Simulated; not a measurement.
# 2H-TiBr2 bilayer (2H stacking) in a perpendicular field

Wanted: the out-of-plane response of the 2H-TiBr2 bilayer (2H stacking). A positive field points along +c.

Main program and level: unnamed code; plane-wave DFT, PBE-D4, built-in PAW.

This is a report of a sequence of runs, with most program output left out.

## (1) The structure

The cell holds 6 atoms: 4 Br and 2 Ti. Cell: a = 3.614 Å, b = 3.614 Å, c = 51.603 Å, α = 90.0°, β = 90.0°, γ = 120.0°. Regions: layer 1: 2H-TiBr2, 3 atoms (2 Br and 1 Ti); layer 2: 2H-TiBr2, 3 atoms (2 Br and 1 Ti). Vacuum lies along c.

## (2) Relaxation

The starting cell is a guess, so the in-plane lattice and the atoms are relaxed first, with the slab cut off from its images along the normal.

Contents of input.yaml:

```yaml
crystal:
  lattice:
    - [3.61416, 0.0, 0.0]
    - [-1.80708, 3.1299543733, 0.0]
    - [0.0, 0.0, 51.6032940707]
  atoms:
    - { symbol: Br, position: [0.3333333333, 0.6666666667, 0.4001682523] }
    - { symbol: Ti, position: [0.0, 0.0, 0.4345812399] }
    - { symbol: Br, position: [0.3333333333, 0.6666666667, 0.4689942274] }
    - { symbol: Br, position: [0.0, 0.0, 0.5310057726] }
    - { symbol: Ti, position: [0.3333333333, 0.6666666667, 0.5654187601] }
    - { symbol: Br, position: [0.0, 0.0, 0.5998317477] }
  periodic: [true, true, false]
kpoints:
  mp_grid: { grid: [12, 12, 1] }
hamiltonian:
  xc: pbe
  dispersion: d4
scf:
  occupations: { method: fermi_dirac, width: 0.05 }
  convergence: { dr2_threshold: 1.0e-09 }
relax:
  f_tol: 0.004
  max_steps: 90
  cell: {}
output:
  write_potential: true
  write_density: true
  volumetric_format: npy
```

Command:

```console
$ dft run input.yaml --threads 4 --pin off --max-ram 6144MiB --backend cpu --events-out ev --progress --plain --runs-dir out
```

The job ended after 45 s (4 threads of Intel Xeon Platinum 8375C at 2.90GHz (Ice Lake), shared host; peak memory 1.2 GiB).

Step by step:

```tsv
step	energy less that of the first step (eV)	largest force component (eV/Å)	volume (Å³)
1	0.0000	1.0133	583.74
2	-0.3758	0.8308	554.37
3	-0.5636	0.1226	524.99
4	-0.5654	0.0330	526.70
5	-0.5675	0.0192	526.71
6	-0.5678	0.0092	526.61
7	-0.5678	0.0025	526.60
8*	-0.5661	0.0025	526.60
```

Relaxation steps marked * repeat the geometry before them on a plane-wave basis chosen anew for their cell, so energy and pressure can jump there.

Forces are held to the 12 operations that the run works with; a distortion that breaks them can't arise in this run.

```tsv
cell as run	before	after	change
a (Å)	3.614	3.433	-5.0 %
b (Å)	3.614	3.433	-5.0 %
```

The atoms that moved most (Å, along periodic axes as changes of fractional coordinates times the final cell, across vacuum about the mean position):

```tsv
atom	dx	dy	dz	length
Br1	0.000	0.000	0.115	0.115
Br6	0.000	0.000	-0.115	0.115
Br3	0.000	0.000	-0.059	0.059
Br4	0.000	0.000	0.059	0.059
Ti2	0.000	0.000	0.029	0.029
Ti5	0.000	0.000	-0.029	0.029
```

Final coordinates:

```xyz
6
Lattice="3.4327 0.0000 0.0000 -1.7164 2.9728 0.0000 0.0000 0.0000 51.6033" Properties=species:S:1:pos:R:3
Br    0.0000    1.9819   20.7650
Ti    0.0000    0.0000   22.4543
Br    0.0000    1.9819   24.1423
Br    0.0000    0.0000   27.4610
Ti    0.0000    1.9819   29.1489
Br    0.0000    0.0000   30.8383
```

The lattice constant a goes from 3.614 to 3.433 Å.

## (3) Single point, field 0, start network

A sawtooth potential applies the field, turning back in the middle of the vacuum. With the dipole correction the typed value is the field outside the slab. The induced dipole is small, so the SCF threshold is tight.

The cell differs from the one that the last finished run ended in (c 51.603 → 28.073 Å).

Contents of input.yaml:

```yaml
crystal:
  lattice:
    - [3.432706582, 0.0, 0.0]
    - [-1.716353291, 2.9728111038, 0.0]
    - [0.0, 0.0, 28.0732613857]
  atoms:
    - { symbol: Br, position: [0.3333333333, 0.6666666667, 0.3205897554] }
    - { symbol: Ti, position: [0.0, 0.0, 0.3807656459] }
    - { symbol: Br, position: [0.3333333333, 0.6666666667, 0.4408915509] }
    - { symbol: Br, position: [0.0, 0.0, 0.5591084491] }
    - { symbol: Ti, position: [0.3333333333, 0.6666666667, 0.6192343541] }
    - { symbol: Br, position: [0.0, 0.0, 0.6794102446] }
kpoints:
  mp_grid: { grid: [18, 18, 1] }
  band_path:
    path: [[0, 0, 0], [0.5, 0, 0], [0.33333333, 0.33333333, 0], [0, 0, 0]]
    npoints: 16
hamiltonian:
  xc: pbe
  dispersion: d4
scf:
  occupations: { method: fermi_dirac, width: 0.05 }
  convergence: { dr2_threshold: 1.0e-10 }
efield:
  axis: 3
  dipole_correction: true
  ramp_position: 0.97
  ramp_width: 0.06
  amplitude: 0
output:
  dos: { projected: true, e_range: [-6, 5] }
  bader: true
  write_potential: true
  write_density: true
  volumetric_format: npy
  elf: true
```

Wall time 19 s (4 threads); peak memory 0.82 GiB; 76 s of CPU time.

Numbers from this step:

- dipole along the normal: -1.22e-6 e·Å
- gap along the path: 0.6956 eV
- smallest direct gap along the path: 1.015 eV
- ionisation energy, upper face: 3.837 eV
- electron affinity, upper face: 3.142 eV
- gap, the smaller of path and mesh: 0.6956 eV

Running mean over a fixed 2.8 Å (it still follows the layers) of the planar mean; the ramp of the sawtooth is left out. Electron's electrostatic potential energy less the Fermi level against z:

```tsv
z (Å)	electron's electrostatic potential energy less the Fermi level (eV)
4	3.53
5	3.53
6	3.49
7	2.64
8	-2.71
9	-6.41
10	-9.07
11	-8.16
12	-8.02
13	-4.35
14	-1.21
15	-4.13
16	-7.72
17	-8.35
18	-8.95
19	-6.71
20	-3.07
21	2.39
22	3.48
23	3.53
24	3.53
25	3.53
```

The density of states has structure finer than the step of the table below, so its rows give means over 0.2 eV, whole bins alone (the curve runs from -6 to 0.51 eV). Peaks (eV: height): -5.94: 17.3, -5.83: 14.2, -4.43: 9.91, -4.35: 20.9, -0.87: 10.4, 0.48: 5.14.

Table of density of states by energy, zero at the Fermi level of the run, which the smearing sets inside the gap; means over each step:

```tsv
energy (eV)	density of states (states/eV a cell)
-5.8	7.19
-5.6	3.08
-5.4	3.71
-5.2	4.19
-5.0	4.68
-4.8	5.26
-4.6	7.45
-4.4	12.0
-4.2	10.2
-4.0	7.63
-3.8	5.98
-3.6	1.89
-3.4	1.24
-3.2	0.0354
-3.0	0
-2.8	0
-2.6	0
-2.4	0
-2.2	0
-2.0	0
-1.8	0
-1.6	0
-1.4	0
-1.2	2.28
-1.0	5.53
-0.8	7.49
-0.6	3.41
-0.4	1.04
-0.2	0.00312
0.0	0
0.2	0
0.4	2.50
```

Projected DOS per atom over height of the atomic layer and energy from the Fermi level. Layers: Br Ti Br Br Ti Br from below.

Values in states/eV, 22 rows by 6 columns, each cell a mean:
```
0.04 0.47 0.06 0.06 0.47 0.04
0.00 0.00 0.00 0.00 0.00 0.00
0.00 0.11 0.00 0.00 0.11 0.00
0.05 1.32 0.05 0.05 1.32 0.05
0.11 3.15 0.11 0.11 3.15 0.11
0.06 1.40 0.06 0.06 1.40 0.06
0.00 0.01 0.00 0.00 0.01 0.00
0.00 0.00 0.00 0.00 0.00 0.00
0.00 0.00 0.00 0.00 0.00 0.00
0.00 0.00 0.00 0.00 0.00 0.00
0.00 0.00 0.00 0.00 0.00 0.00
0.00 0.00 0.00 0.00 0.00 0.00
0.05 0.02 0.04 0.04 0.02 0.05
0.34 0.12 0.30 0.30 0.12 0.34
1.18 0.41 1.14 1.14 0.41 1.18
1.88 0.38 1.96 1.96 0.38 1.88
2.84 0.73 3.01 3.01 0.73 2.84
1.47 0.43 1.38 1.38 0.43 1.47
1.15 0.30 1.02 1.02 0.30 1.15
0.92 0.22 0.84 0.84 0.22 0.92
0.74 0.17 0.68 0.68 0.17 0.74
1.68 0.45 1.67 1.67 0.45 1.68
```
Columns: height of the atomic layer (Å) from 9 to 19.1 (not evenly spaced); rows upwards: energy from the Fermi level (eV) from -5.96 to 0.43.

Electronic bands along the path, in eV, zero at the Fermi level of the run, which the smearing sets inside the gap:

```tsv
point	band 23	band 24	band 25	band 26	band 27	band 28	band 29	band 30
Γ	-3.28	-3.28	-0.67	-0.49	0.67	0.67	0.70	0.70
halfway	-3.87	-3.82	-0.93	-0.89	0.54	0.72	0.78	0.81
M	-4.06	-3.98	-1.25	-1.18	1.16	1.17	1.17	1.23
halfway	-4.39	-4.35	-0.79	-0.73	0.94	0.95	1.27	1.35
K	-4.38	-4.38	-0.35	-0.31	0.71	0.71	1.09	1.31
halfway	-4.15	-4.08	-0.87	-0.84	0.41	0.61	0.90	0.99
Γ	-3.28	-3.28	-0.67	-0.49	0.67	0.67	0.70	0.70
```

ELF in the ca plane at fractional y = 0.667, with atoms of Br and Ti within 0.2 Å of it. It is the smooth field of the valence electrons, not physical close to the nuclei.

Ten even steps from '0' (0.00) to '9' (0.90), each cell a mean:
```
00000000000000000123321111013332000478987422
00000000000000000001110122001110001578987522
00000000000000002356652111136664200368886311
00000000000000136899997311489999710135652124
00000000000001258995478512696479940001221366
00000000000001368970038622781029961000112740
00000000000001368982058512783049950000112553
00000000000000247998898412599899830013431156
00000000000000024688885111268887400257774111
```
Columns run along c (16.0 Å, from fractional 0.07 to 0.64 of the cell), rows up along a (3.4 Å). Atoms in or near the plane, at fractional coordinates: Br at (0.32, 0.33), Br at (0.44, 0.33), Ti at (0.62, 0.33).

Valence density in the ca plane at fractional y = 0.667, with atoms of Br and Ti within 0.2 Å of it. It is the smooth field of the valence electrons, not physical close to the nuclei.

Ten steps, logarithmic in the rise over the least value, from '0' (0.00 × 1e0 e/Å³) to '9' (9.81 × 1e0 e/Å³), each cell a mean:
```
00000000000000000011222232222211000123333221
00000000000000000011111233211110000123433221
00000000000000000122222222222221100123333222
00000000000000001234443222234443200012222245
00000000000000001355554322345554310001122588
00000000000000002454254322354245310000113799
00000000000000002454454322355455310001113699
00000000000000001345554222345554210011222467
00000000000000000123332222233332100012332223
```
Columns run along c (16.0 Å, from fractional 0.07 to 0.64 of the cell), rows up along a (3.4 Å). Atoms in or near the plane, at fractional coordinates: Br at (0.32, 0.33), Br at (0.44, 0.33), Ti at (0.62, 0.33).

Electrostatic potential energy in the ca plane at fractional y = 0.667, with atoms of Br and Ti within 0.2 Å of it. With pseudopotentials it is smooth inside the atoms' cores, unlike the true potential.

Ten even steps from '0' (-66 eV) to '9' (6 eV), each cell a mean:
```
99999999999999999999999888899999999999889999
99999999999999999999999888899999999998889999
99999999999999999999999888999999999999899999
99999999999999999987679999987678999999999876
99999999999999999841027999961016999999998644
99999999999999999720006999840003899999998543
99999999999999999830006999850004899999998544
99999999999999999973358999984248999999998755
99999999999999999998889988998889999999999888
```
Columns run along c (16.0 Å, from fractional 0.07 to 0.64 of the cell; values clipped at the 3rd and 97th percentile), rows up along a (3.4 Å). Atoms in or near the plane, at fractional coordinates: Br at (0.32, 0.33), Br at (0.44, 0.33), Ti at (0.62, 0.33).

The gap is 0.70 eV, with the valence edge 3.84 eV and the conduction edge 3.14 eV under the upper vacuum level.

## (4) Single point, field 0.05 V/Å

input.yaml: that of step 3 with these lines changed.

```diff
@@ -28,6 +28,4 @@
   ramp_width: 0.06
-  amplitude: 0
+  amplitude: 0.05
 output:
-  dos: { projected: true, e_range: [-6, 5] }
-  bader: true
   write_potential: true
@@ -35,2 +33 @@
   volumetric_format: npy
-  elf: true
```

The job ended after 11 s (4 threads; peak memory 0.79 GiB; 43 s of CPU time).

The dipole is 0.0296 e·Å, and the gap 0.670 eV.

## (5) Atoms held, field -0.05 V/Å

input.yaml: that of step 4 with these lines changed.

```diff
@@ -28,3 +28,3 @@
   ramp_width: 0.06
-  amplitude: 0.05
+  amplitude: -0.05
 output:
```

It took 11 s on 4 threads; peak memory 0.79 GiB.

The dipole is -0.0296 e·Å, and the gap 0.670 eV.

## (6) Single point, field 0.1 V/Å

input.yaml: that of step 5 with these lines changed.

```diff
@@ -26,5 +26,5 @@
   dipole_correction: true
-  ramp_position: 0.97
-  ramp_width: 0.06
-  amplitude: -0.05
+  ramp_position: 0.9608
+  ramp_width: 0.0784
+  amplitude: 0.1
 output:
```

Elapsed: 11 s, on 4 threads; peak memory 0.8 GiB; 42 s of CPU time.

The dipole is 0.0593 e·Å, and the gap 0.624 eV.

## (7) Single point, field 0.2 V/Å

input.yaml: that of step 6 with these lines changed.

```diff
@@ -28,3 +28,3 @@
   ramp_width: 0.0784
-  amplitude: 0.1
+  amplitude: 0.2
 output:
```

Run time: 11 s. Hardware: 4 threads; peak memory 0.79 GiB.

The dipole is 0.119 e·Å, and the gap 0.513 eV.

## (8) Single point, field 0.3 V/Å

input.yaml: that of step 7 with these lines changed.

```diff
@@ -26,6 +26,8 @@
   dipole_correction: true
-  ramp_position: 0.9608
-  ramp_width: 0.0784
-  amplitude: 0.2
+  ramp_position: 0.9583
+  ramp_width: 0.0835
+  amplitude: 0.3
 output:
+  dos: { projected: true, e_range: [-6, 5] }
+  bader: true
   write_potential: true
@@ -33 +35,2 @@
   volumetric_format: npy
+  elf: true
```

Wall time 21 s (4 threads); peak memory 0.8 GiB; 83 s of CPU time.

The dipole is 0.180 e·Å, and the gap 0.406 eV.

## (9) Response, atoms held

This step: plane-wave DFT, PBE-D4, built-in PAW; response to a field along the normal, atoms held.

The dipoles give the slope, and the difference of two potentials shows where the field is screened.

This step gave:

```
equivalent conductor thickness p/(ε₀AE) : 10.51 Å
distance between the outer atoms        : 10.07 Å
```

The dipole of the cell by applied field:

```tsv
applied field (V/Å)	dipole of the cell (e·Å)
-0.050	-0.0296
0.000	-1.2e-6
0.050	0.0296
0.100	0.0593
0.200	0.119
0.300	0.180
```

Local field over the applied field, running mean. From the potentials at -0.05 and 0.05 V/Å; running mean over 2.5 Å. Local field over applied field against z:

z (Å), local field over applied field and a bar:
```
      4.5      0.999 ##############################
      5.0      0.996 ##############################
      5.5      0.989 ##############################
      6.0      0.970 #############################
      6.5      0.921 ###########################
      7.0      0.819 ########################
      7.5      0.665 ###################
      8.0      0.490 #############
      8.5      0.317 #######
      9.0      0.188 ###
      9.5      0.122 #
     10.0      0.106 
     10.5      0.102 
     11.0      0.101 
     11.5      0.100 
     12.0      0.116 #
     12.5      0.180 ###
     13.0      0.281 ######
     13.5      0.370 #########
     14.0      0.403 ##########
     14.5      0.379 #########
     15.0      0.296 #######
     15.5      0.193 ###
     16.0      0.123 #
     16.5      0.100 
     17.0      0.101 
     17.5      0.102 
     18.0      0.105 
     18.5      0.118 #
     19.0      0.174 ##
     19.5      0.295 #######
     20.0      0.464 ############
     20.5      0.640 ##################
     21.0      0.799 #######################
     21.5      0.911 ###########################
     22.0      0.965 #############################
     22.5      0.987 ##############################
     23.0      0.995 ##############################
     23.5      0.998 ##############################
```

Electrons, planar mean, per unit field. Induced electron density against z:

z (Å), induced electron density (e/Å³ per V/Å) and a bar from the least value:
```
      4.5    0.00001 ###############
      5.0    0.00002 ###############
      5.5    0.00005 ###############
      6.0    0.00013 ################
      6.5    0.00038 #################
      7.0    0.00100 ###################
      7.5    0.00234 #########################
      8.0    0.00361 ##############################
      8.5    0.00197 #######################
      9.0    0.00109 ###################
      9.5   -0.00010 ###############
     10.0   -0.00123 ##########
     10.5    0.00022 ################
     11.0    0.00019 ################
     11.5    0.00109 ####################
     12.0   -0.00034 ##############
     12.5   -0.00102 ###########
     13.0   -0.00220 ######
     13.5   -0.00238 #####
     14.0   -0.00018 ##############
     14.5    0.00213 ########################
     15.0    0.00242 #########################
     15.5    0.00107 ###################
     16.0    0.00051 #################
     16.5   -0.00101 ###########
     17.0   -0.00035 #############
     17.5   -0.00028 ##############
     18.0    0.00111 ####################
     18.5    0.00040 #################
     19.0   -0.00104 ###########
     19.5   -0.00168 ########
     20.0   -0.00358 
     20.5   -0.00259 ####
     21.0   -0.00115 ##########
     21.5   -0.00043 #############
     22.0   -0.00016 ##############
     22.5   -0.00006 ###############
     23.0   -0.00002 ###############
     23.5   -0.00001 ###############
```

The smaller of the gaps on the path and on the k-mesh, counted as 0 under 0.03 eV. The gap by applied field:

```tsv
applied field (V/Å)	gap (eV)
-0.050	0.670
0.000	0.696
0.050	0.670
0.100	0.624
0.200	0.513
0.300	0.406
```

By hand: between -0.05 and 0.05 V/Å the dipole changes by 0.05927 e·Å, a slope of 0.5927 e·Å²/V. A perfect conductor of thickness t has p = ε₀AEt, so t = 180.95 × 0.5927 / 10.205 = 10.51 Å (e/ε₀ = 180.95 V·Å, A in Å²).

The induced dipole is that of a conductor 10.51 Å thick.

## (10) Relaxing in the field, field 0.1 V/Å

This step: plane-wave DFT, PBE-D4, built-in PAW.

Now the atoms may follow the field. A weak field makes forces of meV/Å to tens of meV/Å, so the force tolerance is set well below the usual one.

input.yaml, the sections that differ from step 8:

```yaml
kpoints:
  mp_grid: { grid: [12, 12, 1] }
efield:
  axis: 3
  dipole_correction: true
  ramp_position: 0.9608
  ramp_width: 0.0784
  amplitude: 0.1
relax:
  f_tol: 0.001
  max_steps: 60
output:
  write_potential: true
  write_density: true
  volumetric_format: npy
# crystal, hamiltonian, scf: as in step 8
```

Wall time 8.8 s (4 threads); peak memory 0.66 GiB.

Hardly anything moved in the relaxation; the energy changed by under 0.2 meV an atom.

This step gave:

```
energy at zero smearing : -16140.2820 eV
dipole along the normal : 0.05968 e·Å
```

The relaxation took 3 steps and lowered the energy by 1.8e-5 eV; the largest force on the free atoms ends at 2.8e-4 eV/Å.

The dipole is 0.0597 e·Å, and the gap on the mesh 0.651 eV.

## (11) Relaxing in the field, field -0.1 V/Å

The opposite sign, again from the field-free geometry; the difference of the two cancels what relaxes without a field.

input.yaml: that of step 10 with these lines changed.

```diff
@@ -25,3 +25,3 @@
   ramp_width: 0.0784
-  amplitude: 0.1
+  amplitude: -0.1
 relax:
```

It took 8.8 s on 4 threads; peak memory 0.66 GiB.

No atom moved by 0.005 Å in the relaxation.

Numbers from this step:

| Property | Result |
| --- | --- |
| dipole along the normal | -0.05968 e·Å |

The relaxation took 3 steps and lowered the energy by 1.8e-5 eV; the largest force on the free atoms ends at 2.9e-4 eV/Å.

The dipole is -0.0597 e·Å, and the gap on the mesh 0.651 eV.

[end of part 1 of 2]

[Logs are printed without paths, hosts, clocks, repeated set-up lines and the standing remarks that a program may print on its own settings, such as how far it seeks lower states.]

[Hosts, paths, dates, database ids (printed as entryN), source tags and the programs' standing remarks are cut or masked in the printed files.]

[Maps of the electrostatic potential energy from the program leave out the sawtooth potential of an applied field or a dipole correction, so their vacuum need not be flat; planar profiles and work functions include it.]

[The density of states shown here was stored with 400 of the rows of the run's finer table, so its peaks can read low, often by over a quarter, or be missed, and its means over a window can be off by a tenth or more.]
